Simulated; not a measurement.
## Cl-SiC-Cl chair under Nb2CS2 MXene, AA: dipole of the cell against applied field, fitted and tested on a withheld row

System: Cl-SiC-Cl chair under Nb2CS2 MXene, AA, 2 Cl, 2 C, 1 Si, 2 S and 2 Nb in the cell. Cell as run: a = 3.249, b = 3.249, c = 31.492 Å, angles 90.0, 90.0, 120.0°, 9 atoms. From the study “Stack of Cl-SiC-Cl chair under Nb2CS2 MXene, unshifted in a perpendicular field”.

Method: plane-wave DFT, PBE-D3(BJ), built-in PAW; response to a field along the normal, atoms held. The program's warnings: vacuum below Fermi and xc potential rough in thin density. There is no gap over 0.03 eV, with or without the field. The main runs have no spin polarisation; a magnetic state could lie lower and would change these results. Spin-orbit coupling is left out.

Results; the value marked ? is withheld:

```
applied field (V/Å)  dipole of the cell (e·Å)
               -0.2                         ?
               -0.1                   -0.0892
                  0                   -0.0140
                0.1                    0.0563
                0.2                    0.1233
               0.35                    0.2237
```

Q: What dipole of the cell should the row at applied field = -0.2 V/Å hold? Fit a suitable law to the other rows.

**Law.** In a weak field the induced dipole is proportional to the field, so the points should lie on a straight line whose intercept is the permanent dipole. In symbols, p = c0 + c1 F, with dipole of the cell in e·Å.

**Fit.** Least squares on 5 rows: the means are 0.11 for F and 0.06002 for the value; the sums about the means are Sxx = 0.122 and Sxy = 0.084494. So c1 = Sxy/Sxx = 0.692574 and c0 = 0.06002 − c1 × 0.11 = -0.016163.

```
applied field (V/Å)  computed       fit  computed − fit
               -0.1   -0.0892  -0.08542        -0.00378
                  0   -0.0140  -0.01616         0.00216
                0.1    0.0563   0.05309         0.00321
                0.2    0.1233   0.12235         0.00095
               0.35    0.2237   0.22624        -0.00254
```

The slope, 0.693 e Å²/V, is the response of the cell; times 14.40 eV Å it is a polarisability volume α of 9.97 Å³. Over the cell's area of 9.143 Å², 4πα/A = 13.7 Å, which in a slab model is d (1 − 1/ε).

**Prediction.** At applied field = -0.2 V/Å the law predicts -0.15468 e·Å. The computed value is -0.1652 e·Å, 0.01052 below the prediction (6.8 % of it). The row lies beyond the fitted rows, so this is an extrapolation. The miss is 3.9 times the rms residual of the fit, 0.00270.

Wall times in the study that this comes from, which may hold more runs than are used here (PBE-D3(BJ), Nb2SiC2S2Cl2, 9 atoms, k-mesh 18×18×1, cutoff 420 eV), all on 4 threads of Arm Neoverse V1, shared host:

| run | runs | wall time |
| --- | --- | --- |
| SCF, bands and DOS | 2 | 52 to 54 s each |
| SCF and bands | 4 | 33 to 37 s each |

[Logs are printed without paths, hosts, clocks, repeated set-up lines and the standing remarks that a program may print on its own settings, such as how far it seeks lower states.]

[Hosts, paths, dates, database ids (printed as entryN), source tags and the programs' standing remarks are cut or masked in the printed files.]

[Maps of the electrostatic potential energy from the program leave out the sawtooth potential of an applied field or a dipole correction, so their vacuum need not be flat; planar profiles and work functions include it.]
